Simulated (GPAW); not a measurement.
# Sc2C(OH)2 MXene monolayer: work function by functional and basis

Wanted: work functions and dipole of Sc2C(OH)2 MXene monolayer, with the cost of each level.

Method: GPAW, PAW setups; layer in a repeated cell with vacuum, relaxation of atoms and in-plane cell, in the first sound run; inputs show where later runs differ, in GPAW 26.7.0.

## 1. The starting structure

The cell holds 7 atoms: 2 H, 2 O, 2 Sc and 1 C. Its edges and angles: a = 3.226 Å, b = 3.226 Å, c = 20.810 Å, α = 90.0°, β = 90.0°, γ = 120.0°. Vacuum lies along c.

Structure file:

```cif
data_structure
_symmetry_space_group_name_H-M 'P 1'
_symmetry_Int_Tables_number 1
_cell_length_a 3.2261
_cell_length_b 3.2261
_cell_length_c 20.8097
_cell_angle_alpha 90.000
_cell_angle_beta 90.000
_cell_angle_gamma 120.000
_cell_volume 187.56
loop_
_atom_site_label
_atom_site_type_symbol
_atom_site_fract_x
_atom_site_fract_y
_atom_site_fract_z
_atom_site_occupancy
H1 H 0.33333 0.66667 0.33638 1
O2 O 0.33333 0.66667 0.38348 1
Sc3 Sc 0.66667 0.33333 0.43883 1
C4 C 0.00000 0.00000 0.50000 1
Sc5 Sc 0.33333 0.66667 0.56117 1
O6 O 0.66667 0.33333 0.61652 1
H7 H 0.66667 0.33333 0.66362 1
```

## 2. Relaxation

The atoms are relaxed first, since the surface dipole, and with it the work function, follows the positions of the outer layers.

Contents of run.py:

```python
import json
import numpy as np
from ase import Atoms
from ase.filters import FrechetCellFilter
from ase.optimize import BFGS
from gpaw import GPAW, PW

slab = Atoms(
    ['H', 'O', 'Sc', 'C', 'Sc', 'O', 'H'],
    positions=[
        [-0.00000, 1.86258, 7.00000],
        [-0.00000, 1.86258, 7.98000],
        [1.61304, 0.93129, 9.13191],
        [0.00000, 0.00000, 10.40484],
        [-0.00000, 1.86258, 11.67776],
        [1.61304, 0.93129, 12.82968],
        [1.61304, 0.93129, 13.80968]],
    cell=[[3.22608, 0.0, 0.0], [-1.61304, 2.79387, 0.0], [0.0, 0.0, 20.8097]],
    pbc=[True, True, True])

slab.calc = GPAW(mode=PW(600), xc='PBE', kpts={'size': (12, 12, 1), 'gamma': True},
                 occupations={'name': 'fermi-dirac', 'width': 0.05}, nbands='160%',
                 convergence={'density': 1e-05}, maxiter=200,
                 symmetry={'tolerance': 1e-3}, txt='slab.txt')
result = {}
# The in-plane cell is free; stress needs a cell that repeats along all three vectors
path = []
opt = BFGS(FrechetCellFilter(slab, mask=[1, 1, 0, 0, 0, 1]), maxstep=0.2)
opt.attach(lambda: path.append((slab.get_potential_energy(), slab.positions.tolist(), slab.get_forces().tolist())))
result['relaxed'] = bool(opt.run(fmax=0.02, steps=45))
result['path'] = path
result['cell'] = slab.cell.tolist()
print('in-plane lattice', slab.cell.cellpar().round(4)[[0, 1, 5]])
energy = slab.get_potential_energy()
fermi = slab.calc.get_fermi_level()
v = slab.calc.get_electrostatic_potential().mean((0, 1)) - fermi
n = slab.calc.get_pseudo_density().mean((0, 1))
L = slab.cell[2, 2]
z = np.arange(len(v)) * L / len(v)
low, high = slab.positions[:, 2].min(), slab.positions[:, 2].max()
below, above = np.interp([low - 4.8, high + 4.8], z, v)
slopes = [np.interp(x, z, np.gradient(v, z)) for x in (low - 4.8, high + 4.8)]
eps = np.array([[slab.calc.get_eigenvalues(k, s) for k in range(len(slab.calc.get_ibz_k_points()))]
                for s in range(slab.calc.get_number_of_spins())]) - fermi
top, bottom = eps[eps < 0].max(), eps[eps > 0].min()
dipole = slab.get_dipole_moment()[2]
print(f'energy {energy:.4f} eV, Fermi level {fermi:.4f} eV, dipole {dipole:.5f} e A')
print(f'potential 4.8 A off the faces, from the Fermi level: lower {below:.4f} eV, upper {above:.4f} eV')
print(f'slope of the potential there: lower {slopes[0]:.5f}, upper {slopes[1]:.5f} eV/A')
print(f'nearest levels on the mesh: {top:.4f} and {bottom:.4f} eV')
print('magnetic moment', round(slab.get_magnetic_moment(), 3))
result.update(energy=energy, fermi=fermi, dipole=dipole, below=below, above=above, slopes=slopes, edges=[top, bottom],
              z=z.tolist(), v=v.tolist(), n=n.tolist(), positions=slab.positions.tolist(),
              forces=slab.get_forces(apply_constraint=False).tolist(), moments=slab.get_magnetic_moments().tolist())
json.dump(result, open('result.json', 'w'))
```

Run with:

```console
$ OMP_NUM_THREADS=1 OPENBLAS_NUM_THREADS=1 python run.py
```

Log:

```text
Step          Energy          fmax
BFGS:    0      -46.016444        1.340351
BFGS:    1      -46.057709        0.792101
BFGS:    2      -46.082531        0.568561
BFGS:    3      -46.116370        0.442922
BFGS:    4      -46.130197        0.478117
BFGS:    5      -46.167220        0.287632
BFGS:    6      -46.175656        0.097953
BFGS:    7      -46.176199        0.012151
in-plane lattice [  3.2693   3.2693 120.    ]
energy -46.1760 eV, Fermi level 1.4465 eV, dipole -0.00032 e A
potential 4.8 A off the faces, from the Fermi level: lower 1.2985 eV, upper 1.2998 eV
slope of the potential there: lower -0.00133, upper 0.00071 eV/A
nearest levels on the mesh: -0.2079 and 0.1499 eV
magnetic moment 0.0
```

Elapsed: 12 min, on 1 thread of Arm Neoverse V1, shared host; peak memory 0.43 GiB.

Numbers from this step:

- dipole along the normal: -3.23e-4 e·Å
- levels nearest the Fermi level on the mesh: -0.2079, 0.1499 eV from the Fermi level

The electrostatic potential energy of an electron (without an applied field's), less the Fermi level, planar mean oscillates, so the rows of the table below give means over windows of 0.5 Å about each position, cut where the curve ends. Its maxima inside the range that stand out by 2 % of the span (Å: eV): 7.20: 0.372, 8.32: -4.69, 9.97: -4.28, 10.84: -4.28, 12.49: -4.69, 13.61: 0.376. Its minima: 6.94: -0.587, 7.89: -8.85, 9.10: -14.6, 10.40: -8.88, 11.71: -14.6, 12.92: -8.85, 13.87: -0.583.

The electrostatic potential energy of an electron (without an applied field's), less the Fermi level, planar mean by z; means over each step:

z (Å), electrostatic potential energy of an electron (without an applied field's), less the Fermi level, planar mean (eV) and a bar from the least value:
```
      0.0        1.3 ##############################
      0.5        1.3 ##############################
      1.0        1.3 ##############################
      1.5        1.3 ##############################
      2.0        1.3 ##############################
      2.5        1.3 ##############################
      3.0        1.3 ##############################
      3.5        1.3 ##############################
      4.0        1.3 ##############################
      4.5        1.3 ##############################
      5.0        1.3 ##############################
      5.5        1.2 ##############################
      6.0        1.1 ##############################
      6.5        0.5 ############################
      7.0       -0.2 ###########################
      7.5       -2.2 #######################
      8.0       -7.4 ############
      8.5       -6.3 ##############
      9.0      -13.1 
      9.5       -9.6 #######
     10.0       -5.2 #################
     10.5       -7.5 ############
     11.0       -5.4 ################
     11.5      -12.5 #
     12.0      -10.7 #####
     12.5       -5.6 ################
     13.0       -6.8 #############
     13.5       -0.3 ###########################
     14.0       -0.2 ###########################
     14.5        0.8 #############################
     15.0        1.2 ##############################
     15.5        1.3 ##############################
     16.0        1.3 ##############################
     16.5        1.3 ##############################
     17.0        1.3 ##############################
     17.5        1.3 ##############################
     18.0        1.3 ##############################
     18.5        1.3 ##############################
     19.0        1.3 ##############################
     19.5        1.3 ##############################
     20.0        1.3 ##############################
     20.5        1.3 ##############################
```

The pseudo valence density, planar mean oscillates, so the rows of the table below give means over windows of 1.21 Å about each position, cut where the curve ends. Its maxima inside the range that stand out by 2 % of the span (Å: e/Å³): 8.0: 0.812, 9.2: 1.21, 10.4: 0.474, 11.6: 1.21, 12.8: 0.812. Its minima: 8.5: 0.436, 9.9: 0.432, 10.9: 0.433, 12.3: 0.436.

Table of pseudo valence density, planar mean by z; means over each step:

```
z (Å)  pseudo valence density, planar mean (e/Å³)
 4.23                                      1.1e-4
 5.45                                     0.00233
 6.65                                      0.0934
 7.87                                       0.578
 9.07                                       0.835
10.29                                       0.460
11.50                                       0.825
12.71                                       0.612
13.91                                       0.160
15.12                                     0.00509
16.34                                      1.9e-4
17.54                                      2.3e-5
```

The relaxation lowered the energy of the cell by 0.162 eV (energies extrapolated to zero smearing; the optimiser's log prints free energies). The largest force left on a free atom is 0.012 eV/Å.

## 3. The slab's potential

With the geometry fixed, the planar mean of the potential gives the vacuum level on each side.

This step: GPAW, PAW setups; slab in vacuum (GPAW 26.7.0).

The cell differs from the one that the last finished run ended in (c 20.810 → 20.961 Å).

Contents of run.py:

```python
import json
import numpy as np
from ase import Atoms
from gpaw import GPAW, PW

slab = Atoms(
    ['H', 'O', 'Sc', 'C', 'Sc', 'O', 'H'],
    positions=[
        [-0.00000, 1.88751, 7.00000],
        [-0.00000, 1.88751, 7.96942],
        [1.63463, 0.94375, 9.21265],
        [-0.00000, -0.00000, 10.48046],
        [-0.00000, 1.88751, 11.74826],
        [1.63463, 0.94375, 12.99150],
        [1.63463, 0.94375, 13.96092]],
    cell=[[3.26926, 0.0, 0.0], [-1.63463, 2.83126, 0.0], [0.0, 0.0, 20.9609]],
    pbc=[True, True, False])

slab.calc = GPAW(mode=PW(500), xc='PBE', kpts={'size': (12, 12, 1), 'gamma': True},
                 occupations={'name': 'fermi-dirac', 'width': 0.05}, nbands='160%',
                 convergence={'density': 1e-05}, maxiter=200,
                 poissonsolver={'dipolelayer': 'xy'},
                 symmetry={'tolerance': 1e-3}, txt='slab.txt')
result = {}
energy = slab.get_potential_energy()
fermi = slab.calc.get_fermi_level()
v = slab.calc.get_electrostatic_potential().mean((0, 1)) - fermi
n = slab.calc.get_pseudo_density().mean((0, 1))
L = slab.cell[2, 2]
z = np.arange(len(v)) * L / len(v)
low, high = slab.positions[:, 2].min(), slab.positions[:, 2].max()
below, above = np.interp([low - 4.8, high + 4.8], z, v)
slopes = [np.interp(x, z, np.gradient(v, z)) for x in (low - 4.8, high + 4.8)]
eps = np.array([[slab.calc.get_eigenvalues(k, s) for k in range(len(slab.calc.get_ibz_k_points()))]
                for s in range(slab.calc.get_number_of_spins())]) - fermi
top, bottom = eps[eps < 0].max(), eps[eps > 0].min()
dipole = slab.get_dipole_moment()[2]
print(f'energy {energy:.4f} eV, Fermi level {fermi:.4f} eV, dipole {dipole:.5f} e A')
print(f'potential 4.8 A off the faces, from the Fermi level: lower {below:.4f} eV, upper {above:.4f} eV')
print(f'slope of the potential there: lower {slopes[0]:.5f}, upper {slopes[1]:.5f} eV/A')
print(f'nearest levels on the mesh: {top:.4f} and {bottom:.4f} eV')
print('magnetic moment', round(slab.get_magnetic_moment(), 3))
result.update(energy=energy, fermi=fermi, dipole=dipole, below=below, above=above, slopes=slopes, edges=[top, bottom],
              z=z.tolist(), v=v.tolist(), n=n.tolist(), positions=slab.positions.tolist(),
              forces=slab.get_forces(apply_constraint=False).tolist(), moments=slab.get_magnetic_moments().tolist())
json.dump(result, open('result.json', 'w'))
```

Log:

```text
energy -45.4614 eV, Fermi level 1.4237 eV, dipole 0.00024 e A
potential 4.8 A off the faces, from the Fermi level: lower 1.3088 eV, upper 1.3044 eV
slope of the potential there: lower -0.00106, upper 0.00106 eV/A
nearest levels on the mesh: -0.2072 and 0.1494 eV
magnetic moment 0.0
```

The job ended after 81 s (1 thread; peak memory 0.26 GiB).

This step gave:

| Item | Value |
| --- | --- |
| dipole along the normal | 2.39e-4 e·Å |
| levels nearest the Fermi level on the mesh | -0.2072, 0.1494 eV from the Fermi level |
| upper work function | 1.304 eV |
| lower work function | 1.309 eV |

The electrostatic potential energy of an electron (without an applied field's), less the Fermi level, planar mean oscillates, so the rows of the table below give means over windows of 0.5 Å about each position, cut where the curve ends. Its maxima inside the range that stand out by 2 % of the span (Å: eV): 7.30: 0.403, 8.42: -4.68, 10.01: -4.22, 10.95: -4.22, 12.54: -4.69, 13.66: 0.399. Its minima: 7.02: -0.570, 7.95: -8.80, 9.17: -14.6, 10.48: -8.88, 11.79: -14.6, 13.01: -8.81, 13.94: -0.574.

Electrostatic potential energy of an electron (without an applied field's), less the Fermi level, planar mean against z; means over each step:

```
z (Å)  electrostatic potential energy of an electron (without an applied field's), less the Fermi level, planar mean (eV)
  0.0                                                                                                                1.31
  0.5                                                                                                                1.31
  1.0                                                                                                                1.31
  1.5                                                                                                                1.31
  2.0                                                                                                                1.31
  2.5                                                                                                                1.31
  3.0                                                                                                                1.31
  3.5                                                                                                                1.31
  4.0                                                                                                                1.30
  4.5                                                                                                                1.30
  5.0                                                                                                                1.28
  5.5                                                                                                                1.25
  6.0                                                                                                                1.14
  6.5                                                                                                               0.665
  7.0                                                                                                              -0.241
  7.5                                                                                                               -1.21
  8.0                                                                                                               -7.48
  8.5                                                                                                               -5.76
  9.0                                                                                                               -12.3
  9.5                                                                                                               -10.9
 10.0                                                                                                               -5.04
 10.5                                                                                                               -7.67
 11.0                                                                                                               -5.08
 11.5                                                                                                               -11.5
 12.0                                                                                                               -11.8
 12.5                                                                                                               -5.60
 13.0                                                                                                               -7.33
 13.5                                                                                                              -0.849
 14.0                                                                                                              -0.255
 14.5                                                                                                               0.729
 15.0                                                                                                                1.15
 15.5                                                                                                                1.25
 16.0                                                                                                                1.28
 16.5                                                                                                                1.29
 17.0                                                                                                                1.30
 17.5                                                                                                                1.30
 18.0                                                                                                                1.30
 18.5                                                                                                                1.30
 19.0                                                                                                                1.30
 19.5                                                                                                                1.31
 20.0                                                                                                                1.31
 20.5                                                                                                                1.31
```

The pseudo valence density, planar mean oscillates, so the rows of the table below give means over windows of 1.12 Å about each position, cut where the curve ends. Its maxima inside the range that stand out by 2 % of the span (Å: e/Å³): 8.0: 0.812, 9.2: 1.21, 10.5: 0.474, 11.8: 1.21, 12.9: 0.812. Its minima: 8.6: 0.443, 9.9: 0.436, 11.0: 0.436, 12.4: 0.443.

The pseudo valence density, planar mean by z; means over each step:

z (Å), pseudo valence density, planar mean (e/Å³) and a bar:
```
     3.92       0.00 
     5.04       0.00 
     6.16       0.02 #
     7.28       0.30 ##########
     8.40       0.64 ######################
     9.52       0.81 ############################
    10.64       0.46 ################
    11.76       0.86 ##############################
    12.88       0.61 #####################
    14.00       0.15 #####
    15.12       0.01 
    16.24       0.00 
    17.36       0.00
```

Force by atom:

```
atom  x (eV/Å)  y (eV/Å)  z (eV/Å)   size
  H1     0.000     0.000    -0.094  0.094
  O2     0.000     0.000     0.111  0.111
 Sc3     0.000     0.000    -0.012  0.012
  C4     0.000     0.000     0.000  0.000
 Sc5     0.000     0.000     0.012  0.012
  O6     0.000     0.000    -0.111  0.111
  H7     0.000     0.000     0.094  0.094
```

The potential is flat to 0.001 eV/Å where it is read, so the vacuum is wide enough.

(Continued in part 2 of 3.)

[Logs are printed without paths, hosts, clocks, repeated set-up lines and the standing remarks that a program may print on its own settings, such as how far it seeks lower states.]

[Hosts, paths, dates, database ids (printed as entryN), source tags and the programs' standing remarks are cut or masked in the printed files.]
